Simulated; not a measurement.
# How the conductance of ZrN/AlN/HfN changes with thickness, part 3 of 7

How fast does the current through ZrN/AlN/HfN fall with each added layer? The lower electrode is ZrN rock salt(111), the upper one HfN rock salt(111); the barrier is AlN wurtzite(0001) (whole bilayers). In the first transport cell, after relaxation, the nearest pair of electrode and barrier is N–Al at 2.63 Å, at a slant, at the lower face and Hf–N at 2.12 Å, along the normal, at the upper one. All share a net of side 3.253 Å, which strains the lower electrode by +0.0 %, the upper one by +1.6 % and the barrier by +3.9 %, against typed lattice constants near PBE's. The first steps treat the bulk electrodes alone.

PBE DFT, plane waves, PAW files (the session's first sound run).

So far: The starting structure; The strained electrode, electrode ZrN rock salt(111); The strained electrode, electrode HfN rock salt(111).

### Step 4. Relaxation

System of this step: ZrN/AlN/HfN. The cell holds 16 atoms: 2 Zr, 8 N, 4 Al and 2 Hf. Its edges and angles: a = 3.253 Å, b = 3.253 Å, c = 35.215 Å, α = 90.0°, β = 90.0°, γ = 120.0°. Vacuum lies along c.

Tunnelling depends exponentially on distance, so the interfaces are relaxed first. A short slab in vacuum serves: only the barrier and the layers next to it are taken over, and later cells can add or drop layers in the barrier's middle. The dipole correction removes the field that unlike faces would set up across the vacuum.

Input file input.yaml:

```yaml
crystal:
  lattice:
    - [3.253, 0.0, 0.0]
    - [-1.6265, 2.8171806385, 0.0]
    - [0.0, 0.0, 35.2149601689]
  atoms:
    - { symbol: Zr, position: [0.33333333, 0.66666667, 0.2271761763] }
    - { symbol: "N", position: [0.66666667, 0.33333333, 0.2648822354] }
    - { symbol: Zr, position: [0.0, 0.0, 0.3025882946] }
    - { symbol: "N", position: [0.33333333, 0.66666667, 0.3402943537] }
    - { symbol: "N", position: [0.66666667, 0.33333333, 0.3715310779] }
    - { symbol: Al, position: [0.0, 0.0, 0.3878896189] }
    - { symbol: "N", position: [0.0, 0.0, 0.4408469295] }
    - { symbol: Al, position: [0.66666667, 0.33333333, 0.4572054705] }
    - { symbol: "N", position: [0.66666667, 0.33333333, 0.5101627811] }
    - { symbol: Al, position: [0.0, 0.0, 0.526521322] }
    - { symbol: "N", position: [0.0, 0.0, 0.5794786326] }
    - { symbol: Al, position: [0.66666667, 0.33333333, 0.5958371736] }
    - { symbol: Hf, position: [0.0, 0.0, 0.6626321589] }
    - { symbol: "N", position: [0.33333333, 0.66666667, 0.6993627138] }
    - { symbol: Hf, position: [0.66666667, 0.33333333, 0.7360932687] }
    - { symbol: "N", position: [0.0, 0.0, 0.7728238237] }
kpoints:
  mp_grid: { grid: [8, 8, 1] }
scf:
  occupations: { method: fermi_dirac, width: 0.1 }
  max_iter: 150
hamiltonian:
  xc: pbe
efield:
  axis: 3
  dipole_correction: true
relax:
  f_tol: 0.04
  max_steps: 60
output:
  forces: true
```

Started as:

```sh
$ dft run input.yaml --threads 4 --pin off --max-ram 12288MiB --backend cpu --events-out ev --progress --plain --runs-dir out
```

Numbers of over 12 decimals in the logs are rounded to 6 here.

What it wrote:

```text
[...]
Crystal: 16 atoms, lattice volume = 322.720 Å³
Basis set: ecut = 420 eV, 6429 PW (Γ), exchange–correlation on 48×48×480 points (8 copies of the dense FFT grid, shifted against one another)
Bands: 80, of which v1, the nominal top of the filled ones, is band 64 counted from 1 (63 counted from 0)
Symmetry: 6 space group operations
[...]
k-points: 10 of 64 (time reversal used)
[...]
SCF iter   1: F=—  HF=-45043.936025 eV  |F-HF|=—  |Δ(HF+E_count)|=         —  Δρ=2.23e-2  dr2=6.88e1  ethr=1.77e-3  p=-0.093 e·Å  D=-5.24e-2 V/Å  ΔV_dip=1.85 eV  dr2_dipole=8.83e1  V_vac-E_F(+/−)=7.50/5.67 eV  ⟨swp⟩=8.1  Hψ=3969  notcnv=0  defer=14
efield: sawtooth ramp at fractional position 0.9500 (placed from the atoms, in the widest stretch of the axis that holds none; the zero of the levels goes with the place), width 0.1000; the density the first Hamiltonian is built on has a dipole p = -0.093 e·Å; the dipole correction subtracts the counter field D = -5.24e-2 V/Å, which shifts the + side's vacuum level by +1.85 eV against the − side's; the planar-averaged density in the ramp window peaks in size at 1.6e-4 e/Å³
[...]
SCF iter   2: F=—  HF=-45045.093624 eV  |F-HF|=—  |Δ(HF+E_count)|=    1.16e0  Δρ=6.82e-2  dr2=4.47e2  ethr=1.77e-3  p=-0.237 e·Å  D=-1.33e-1 V/Å  ΔV_dip=4.68 eV  dr2_dipole=4.82e2  V_vac-E_F(+/−)=8.72/4.04 eV  ⟨swp⟩=3.5  Hψ=1201  notcnv=0  defer=42  recentre
[...]
SCF iter  14: F=-45043.238157 eV  HF=-45043.238165 eV  |F-HF|=7.62e-6  |Δ(HF+E_count)|=   4.75e-5  Δρ=3.29e-5  dr2=8.09e-6  ethr=3.12e-8  p=-0.179 e·Å  D=-1.00e-1 V/Å  ΔV_dip=3.53 eV  dr2_dipole=1.65e-6  V_vac-E_F(+/−)=8.01/4.48 eV  ⟨swp⟩=4.6  Hψ=3477  notcnv=0
WARN: efield: at this solve's end the planar-averaged density reaches 1.33e-5 e/Å³ inside the ramp window [0.9216, 0.0784] (bound 1e-5 e/Å³); the window's nearer edge stands 5.24 Å from this solve's nearest atom along the axis. Its work functions, free energy, forces, stress, dipole, levels and responses can be off, and this figure does not tell by how much. A short vacuum, a low `basis.ecutwfc` or `basis.ecutrho_ratio` and negative occupations (`scf.occupations.method`) can put density there. See the manual's quickstart, § The vacuum guard
SCF 1 converged in 14 iterations: F = -45043.238157 eV  dr2 = 8.09e-6
[...]
relax step   1: F+E_penalty+E_count = -45043.23815689 eV  Δ(F+E_penalty+E_count) = +0.000e0 eV  max|allowed force component| = 6.100e0 eV/Å  Δτ_max = 0.0000 Å  (14 SCF iters, dr2 threshold 4.00e-5 eV, accepted)
[...]
SCF iter   1: F=—  HF=-45046.737532 eV  |F-HF|=—  |Δ(HF+E_count)|=         —  Δρ=2.67e-2  dr2=1.91e1  ethr=3.10e-3  p=-0.179 e·Å  D=-1.00e-1 V/Å  ΔV_dip=3.53 eV  dr2_dipole=4.88e-1  V_vac-E_F(+/−)=8.21/4.68 eV  ⟨swp⟩=5.5  Hψ=2571  notcnv=0  defer=11
efield: sawtooth ramp at fractional position 0.9500 (handed on by an earlier solve), width 0.1000; the density the first Hamiltonian is built on has a dipole p = -0.179 e·Å; the dipole correction subtracts the counter field D = -1.00e-1 V/Å, which shifts the + side's vacuum level by +3.53 eV against the − side's; the planar-averaged density in the ramp window peaks in size at 1.3e-5 e/Å³
[...]
SCF iter   2: F=—  HF=-45046.459560 eV  |F-HF|=—  |Δ(HF+E_count)|=   2.78e-1  Δρ=2.47e-2  dr2=4.33e0  ethr=3.10e-3  p=-0.081 e·Å  D=-4.54e-2 V/Å  ΔV_dip=1.60 eV  dr2_dipole=2.09e-1  V_vac-E_F(+/−)=6.04/4.44 eV  ⟨swp⟩=3.2  Hψ=1594  notcnv=0  defer=38
[...]
SCF iter   9: F=-45046.059431 eV  HF=-45046.059449 eV  |F-HF|=1.79e-5  |Δ(HF+E_count)|=   2.30e-5  Δρ=4.04e-5  dr2=1.87e-5  ethr=7.81e-8  p=-0.133 e·Å  D=-7.48e-2 V/Å  ΔV_dip=2.63 eV  dr2_dipole=2.73e-6  V_vac-E_F(+/−)=7.20/4.56 eV  ⟨swp⟩=4.0  Hψ=3178  notcnv=0
[...]
SCF 2 converged in 9 iterations: F = -45046.059431 eV  dr2 = 1.87e-5
[...]
relax step   2: F+E_penalty+E_count = -45046.05943123 eV  Δ(F+E_penalty+E_count) = -2.821e0 eV  max|allowed force component| = 4.719e0 eV/Å  Δτ_max = 0.1929 Å  (9 SCF iters, dr2 threshold 1.00e-4 eV, accepted)
SCF iter   1: F=—  HF=-45047.987069 eV  |F-HF|=—  |Δ(HF+E_count)|=         —  Δρ=1.85e-2  dr2=9.38e0  ethr=3.10e-3  p=-0.133 e·Å  D=-7.48e-2 V/Å  ΔV_dip=2.63 eV  dr2_dipole=1.44e0  V_vac-E_F(+/−)=7.27/4.64 eV  ⟨swp⟩=4.0  Hψ=1953  notcnv=0  defer=12
efield: sawtooth ramp at fractional position 0.9466 (placed anew in the vacuum of the place that an earlier solve handed on: the zero of the levels moves with the ramp), width 0.1000; the density the first Hamiltonian is built on has a dipole p = -0.133 e·Å; the dipole correction subtracts the counter field D = -7.48e-2 V/Å, which shifts the + side's vacuum level by +2.63 eV against the − side's; the planar-averaged density in the ramp window peaks in size at 7.2e-6 e/Å³
[...]
SCF iter   2: F=—  HF=-45047.779297 eV  |F-HF|=—  |Δ(HF+E_count)|=   2.08e-1  Δρ=1.54e-2  dr2=3.13e0  ethr=3.10e-3  p=-0.040 e·Å  D=-2.23e-2 V/Å  ΔV_dip=0.79 eV  dr2_dipole=7.64e-1  V_vac-E_F(+/−)=5.37/4.59 eV  ⟨swp⟩=3.0  Hψ=1503  notcnv=0  defer=28
[...]
SCF iter   8: F=-45047.628176 eV  HF=-45047.628187 eV  |F-HF|=1.17e-5  |Δ(HF+E_count)|=   6.37e-7  Δρ=5.32e-5  dr2=1.92e-5  ethr=4.10e-8  p=-0.081 e·Å  D=-4.54e-2 V/Å  ΔV_dip=1.60 eV  dr2_dipole=6.01e-9  V_vac-E_F(+/−)=6.21/4.61 eV  ⟨swp⟩=4.4  Hψ=2541  notcnv=0
SCF 3 converged in 8 iterations: F = -45047.628176 eV  dr2 = 1.92e-5
relax step   3: F+E_penalty+E_count = -45047.62817561 eV  Δ(F+E_penalty+E_count) = -1.569e0 eV  max|allowed force component| = 2.069e0 eV/Å  Δτ_max = 0.1949 Å  (8 SCF iters, dr2 threshold 1.00e-4 eV, accepted)
[... from here on, the SCF cycles and remarks between the steps are left out ...]
relax step   4: F+E_penalty+E_count = -45048.43216023 eV  Δ(F+E_penalty+E_count) = -8.040e-1 eV  max|allowed force component| = 1.152e0 eV/Å  Δτ_max = 0.1942 Å  (8 SCF iters, dr2 threshold 1.00e-4 eV, accepted)
relax step   5: F+E_penalty+E_count = -45048.90411533 eV  Δ(F+E_penalty+E_count) = -4.720e-1 eV  max|allowed force component| = 7.302e-1 eV/Å  Δτ_max = 0.2000 Å  (8 SCF iters, dr2 threshold 1.00e-4 eV, accepted)
relax step   6: F+E_penalty+E_count = -45049.20969862 eV  Δ(F+E_penalty+E_count) = -3.056e-1 eV  max|allowed force component| = 6.462e-1 eV/Å  Δτ_max = 0.2000 Å  (8 SCF iters, dr2 threshold 1.00e-4 eV, accepted)
relax step   7: F+E_penalty+E_count = -45049.54112554 eV  Δ(F+E_penalty+E_count) = -3.314e-1 eV  max|allowed force component| = 9.004e-1 eV/Å  Δτ_max = 0.1961 Å  (7 SCF iters, dr2 threshold 1.00e-4 eV, accepted)
relax step   8: F+E_penalty+E_count = -45049.78235485 eV  Δ(F+E_penalty+E_count) = -2.412e-1 eV  max|allowed force component| = 1.580e0 eV/Å  Δτ_max = 0.1971 Å  (8 SCF iters, dr2 threshold 1.00e-4 eV, accepted)
relax step   9: F+E_penalty+E_count = -45049.92111400 eV  Δ(F+E_penalty+E_count) = -1.388e-1 eV  max|allowed force component| = 8.139e-1 eV/Å  Δτ_max = 0.1926 Å  (8 SCF iters, dr2 threshold 1.00e-4 eV, accepted)
relax step  10: F+E_penalty+E_count = -45049.98280180 eV  Δ(F+E_penalty+E_count) = -6.169e-2 eV  max|allowed force component| = 3.699e-1 eV/Å  Δτ_max = 0.1637 Å  (7 SCF iters, dr2 threshold 1.00e-4 eV, accepted)
relax step  11: F+E_penalty+E_count = -45050.03235198 eV  Δ(F+E_penalty+E_count) = -4.955e-2 eV  max|allowed force component| = 4.867e-1 eV/Å  Δτ_max = 0.2000 Å  (9 SCF iters, dr2 threshold 2.83e-5 eV, accepted)
relax step  12: F+E_penalty+E_count = -45050.08601251 eV  Δ(F+E_penalty+E_count) = -5.366e-2 eV  max|allowed force component| = 3.769e-1 eV/Å  Δτ_max = 0.1441 Å  (9 SCF iters, dr2 threshold 4.89e-5 eV, accepted)
relax step  13: F+E_penalty+E_count = -45050.23765234 eV  Δ(F+E_penalty+E_count) = -1.516e-1 eV  max|allowed force component| = 6.777e-1 eV/Å  Δτ_max = 0.1948 Å  (8 SCF iters, dr2 threshold 8.52e-5 eV, accepted)
relax step  14: F+E_penalty+E_count = -45050.43212366 eV  Δ(F+E_penalty+E_count) = -1.945e-1 eV  max|allowed force component| = 6.074e-1 eV/Å  Δτ_max = 0.1943 Å  (7 SCF iters, dr2 threshold 1.00e-4 eV, accepted)
relax step  15: F+E_penalty+E_count = -45050.63647761 eV  Δ(F+E_penalty+E_count) = -2.044e-1 eV  max|allowed force component| = 5.489e-1 eV/Å  Δτ_max = 0.1948 Å  (8 SCF iters, dr2 threshold 1.00e-4 eV, accepted)
relax step  16: F+E_penalty+E_count = -45050.80749420 eV  Δ(F+E_penalty+E_count) = -1.710e-1 eV  max|allowed force component| = 6.356e-1 eV/Å  Δτ_max = 0.1951 Å  (8 SCF iters, dr2 threshold 1.00e-4 eV, accepted)
relax step  17: F+E_penalty+E_count = -45050.91519352 eV  Δ(F+E_penalty+E_count) = -1.077e-1 eV  max|allowed force component| = 7.471e-1 eV/Å  Δτ_max = 0.2000 Å  (9 SCF iters, dr2 threshold 1.00e-4 eV, accepted)
relax step  18: F+E_penalty+E_count = -45050.93092876 eV  Δ(F+E_penalty+E_count) = -1.574e-2 eV  max|allowed force component| = 4.902e-1 eV/Å  Δτ_max = 0.1344 Å  (8 SCF iters, dr2 threshold 1.00e-4 eV, accepted)
relax step  19: F+E_penalty+E_count = -45050.93756883 eV  Δ(F+E_penalty+E_count) = -6.640e-3 eV  max|allowed force component| = 5.041e-1 eV/Å  Δτ_max = 0.0792 Å  (7 SCF iters, dr2 threshold 1.00e-4 eV, accepted)
relax step  20: F+E_penalty+E_count = -45050.95494909 eV  Δ(F+E_penalty+E_count) = -1.738e-2 eV  max|allowed force component| = 6.609e-2 eV/Å  Δτ_max = 0.0470 Å  (7 SCF iters, dr2 threshold 1.00e-4 eV, accepted)
relax step  21: F+E_penalty+E_count = -45050.95572373 eV  Δ(F+E_penalty+E_count) = -7.746e-4 eV  max|allowed force component| = 4.420e-2 eV/Å  Δτ_max = 0.0130 Å  (9 SCF iters, accepted)
SCF iter   1: F=—  HF=-45050.956117 eV  |F-HF|=—  |Δ(HF+E_count)|=         —  Δρ=3.60e-4  dr2=5.42e-3  ethr=8.55e-6  p=-0.063 e·Å  D=-3.51e-2 V/Å  ΔV_dip=1.23 eV  dr2_dipole=4.68e-3  V_vac-E_F(+/−)=5.76/4.52 eV  ⟨swp⟩=2.0  Hψ=1435  notcnv=0  defer=34
[...]
SCF iter   8: F=-45050.955999 eV  HF=-45050.955999 eV  |F-HF|=5.74e-8  |Δ(HF+E_count)|=   4.59e-8  Δρ=4.06e-6  dr2=5.99e-8  ethr=7.81e-11  p=-0.062 e·Å  D=-3.49e-2 V/Å  ΔV_dip=1.23 eV  dr2_dipole=2.04e-8  V_vac-E_F(+/−)=5.75/4.53 eV  ⟨swp⟩=3.8  Hψ=3426  notcnv=0
SCF 22 converged in 8 iterations: F = -45050.955999 eV  dr2 = 5.99e-8
relax step  22: F+E_penalty+E_count = -45050.95599893 eV  Δ(F+E_penalty+E_count) = -2.752e-4 eV  max|allowed force component| = 1.916e-2 eV/Å  Δτ_max = 0.0047 Å  (8 SCF iters, accepted)
SCF converged after 8 iterations
Free energy (F): -45050.955999 eV
[...]
Internal energy: -45050.758720 eV  (E = F + TS)
E sigma→0 (E₀):  -45050.857359 eV
Entropy (-TS):   -0.197279 eV (-12.330 meV/atom)
Fermi energy:    5.952160 eV
Dipole field:    D = -0.035050 V/Å  (p = -0.062510 e·Å, saw-weighted, corrected)
Work function:   Φ+ = 5.7574 eV   Φ− = 4.5230 eV
Levels:          The Fermi level and band energies are counted from a zero that moves with the ramp; work functions are not
[...]
--- Forces (eV/Å), atoms counted from 1 ---
  atom   1  Zr    -0.00000000    -0.00000000     0.00446358
  atom   2  N      0.00000000     0.00000000    -0.00619585
  atom   3  Zr    -0.00000000    -0.00000000    -0.00333667
  atom   4  N      0.00000000     0.00000000     0.00469317
  atom   5  N     -0.00000000    -0.00000000     0.01915673
  atom   6  Al     0.00000000     0.00000000    -0.01111976
  atom   7  N      0.00000000     0.00000000     0.00094343
  atom   8  Al    -0.00000000    -0.00000000    -0.00516591
  atom   9  N      0.00000000     0.00000000     0.00068089
  atom  10  Al     0.00000000     0.00000000    -0.00092737
  atom  11  N     -0.00000000     0.00000000    -0.00185557
  atom  12  Al    -0.00000000    -0.00000000    -0.00192833
  atom  13  Hf    -0.00000000    -0.00000000    -0.00666163
  atom  14  N      0.00000000     0.00000000     0.00709353
  atom  15  Hf    -0.00000000    -0.00000000     0.00018745
  atom  16  N      0.00000000     0.00000000    -0.00007761
  max |Σ_I F_I| component: 4.99e-5 eV/Å
--- Relaxed structure (22 steps of the walk, 22 accepted, 0 SCFs on fresh bases) ---
  F+E_penalty+E_count = -45050.95599893 eV   max|allowed force component| = 1.916e-2 eV/Å
  atoms:
    - { symbol: Zr, position: [0.333333, 0.666667, 0.216443] }
    - { symbol: N, position: [0.666667, 0.333333, 0.253085] }
    - { symbol: Zr, position: [-5.0005456842816e-17, 3.46944695195347e-17, 0.292375] }
    - { symbol: N, position: [0.333333, 0.666667, 0.324882] }
    - { symbol: N, position: [0.666667, 0.333333, 0.393578] }
    - { symbol: Al, position: [-5.0861397991557864e-17, 3.469446951953617e-17, 0.376964] }
    - { symbol: N, position: [-1.0049001948189001e-17, 3.4694469519536074e-17, 0.463879] }
    - { symbol: Al, position: [0.666667, 0.333333, 0.447460] }
    - { symbol: N, position: [0.666667, 0.333333, 0.534037] }
    - { symbol: Al, position: [-4.82773854832199e-17, 3.4694469519536025e-17, 0.517746] }
    - { symbol: N, position: [-9.575079910400406e-18, 3.469446951953593e-17, 0.602905] }
    - { symbol: Al, position: [0.666667, 0.333333, 0.587919] }
    - { symbol: Hf, position: [-3.7289552740573455e-17, 3.469446951953283e-17, 0.662999] }
    - { symbol: N, position: [0.333333, 0.666667, 0.694728] }
    - { symbol: Hf, position: [0.666667, 0.333333, 0.742331] }
    - { symbol: N, position: [-4.8341169167117414e-17, 3.4694469519532814e-17, 0.763995] }
```

Wall time 2 min (4 threads of Arm Neoverse V2, shared host); peak memory 0.95 GiB.

Step by step:

| step | energy less that of the first step (eV) | largest force component (eV/Å) |
| --- | --- | --- |
| 1 | 0.0000 | 6.0998 |
| 2 | -2.8213 | 4.7194 |
| 3 | -4.3900 | 2.0689 |
| 4 | -5.1940 | 1.1516 |
| 5 | -5.6660 | 0.7302 |
| 6 | -5.9715 | 0.6462 |
| 7 | -6.3030 | 0.9004 |
| 8 | -6.5442 | 1.5802 |
| 9 | -6.6830 | 0.8139 |
| 10 | -6.7446 | 0.3699 |
| 11 | -6.7942 | 0.4867 |
| 12 | -6.8479 | 0.3769 |
| 13 | -6.9995 | 0.6777 |
| 14 | -7.1940 | 0.6074 |
| 15 | -7.3983 | 0.5489 |
| 16 | -7.5693 | 0.6356 |
| 17 | -7.6770 | 0.7471 |
| 18 | -7.6928 | 0.4902 |
| 19 | -7.6994 | 0.5041 |
| 20 | -7.7168 | 0.0661 |
| 21 | -7.7176 | 0.0442 |
| 22 | -7.7178 | 0.0192 |

The run keeps the 6 symmetry operations that it works with, so distortions that break them were not tested.

The atoms that moved most (Å):

| atom | dx | dy | dz | length |
| --- | --- | --- | --- | --- |
| N9 | 0.000 | 0.000 | 0.841 | 0.841 |
| N11 | 0.000 | 0.000 | 0.825 | 0.825 |
| N7 | 0.000 | 0.000 | 0.811 | 0.811 |
| N5 | 0.000 | 0.000 | 0.776 | 0.776 |
| N4 | 0.000 | 0.000 | -0.543 | 0.543 |
| N2 | 0.000 | 0.000 | -0.415 | 0.415 |
| Al6 | 0.000 | 0.000 | -0.385 | 0.385 |
| Zr1 | 0.000 | 0.000 | -0.378 | 0.378 |

The relaxed structure:

```cif
data_structure
_symmetry_space_group_name_H-M 'P 1'
_symmetry_Int_Tables_number 1
_cell_length_a 3.2530
_cell_length_b 3.2530
_cell_length_c 35.2150
_cell_angle_alpha 90.000
_cell_angle_beta 90.000
_cell_angle_gamma 120.000
_cell_volume 322.72
loop_
_atom_site_label
_atom_site_type_symbol
_atom_site_fract_x
_atom_site_fract_y
_atom_site_fract_z
_atom_site_occupancy
Zr1 Zr 0.33333 0.66667 0.21644 1
N2 N 0.66667 0.33333 0.25308 1
Zr3 Zr 0.00000 0.00000 0.29237 1
N4 N 0.33333 0.66667 0.32488 1
N5 N 0.66667 0.33333 0.39358 1
Al6 Al 0.00000 0.00000 0.37696 1
N7 N 0.00000 0.00000 0.46388 1
Al8 Al 0.66667 0.33333 0.44746 1
N9 N 0.66667 0.33333 0.53404 1
Al10 Al 0.00000 0.00000 0.51775 1
N11 N 0.00000 0.00000 0.60290 1
Al12 Al 0.66667 0.33333 0.58792 1
Hf13 Hf 0.00000 0.00000 0.66300 1
N14 N 0.33333 0.66667 0.69473 1
Hf15 Hf 0.66667 0.33333 0.74233 1
N16 N 0.00000 0.00000 0.76400 1
```

Numbers from this step:

| Quantity | Value |
| --- | --- |
| free energy | -45050.9560 eV |
| Fermi energy | 5.952 eV |

The largest force component on a free atom ends at 0.019 eV/Å. At one or more of this run's solves the program warned of density in the dipole ramp over its bound, where dipole, forces and levels can be off.

(Part 3 of 7 ends here.)

[Logs are printed without paths, hosts, clocks, repeated set-up lines and the standing remarks that a program may print on its own settings, such as how far it seeks lower states.]

[Hosts, paths, dates, database ids (printed as entryN), source tags and the programs' standing remarks are cut or masked in the printed files.]
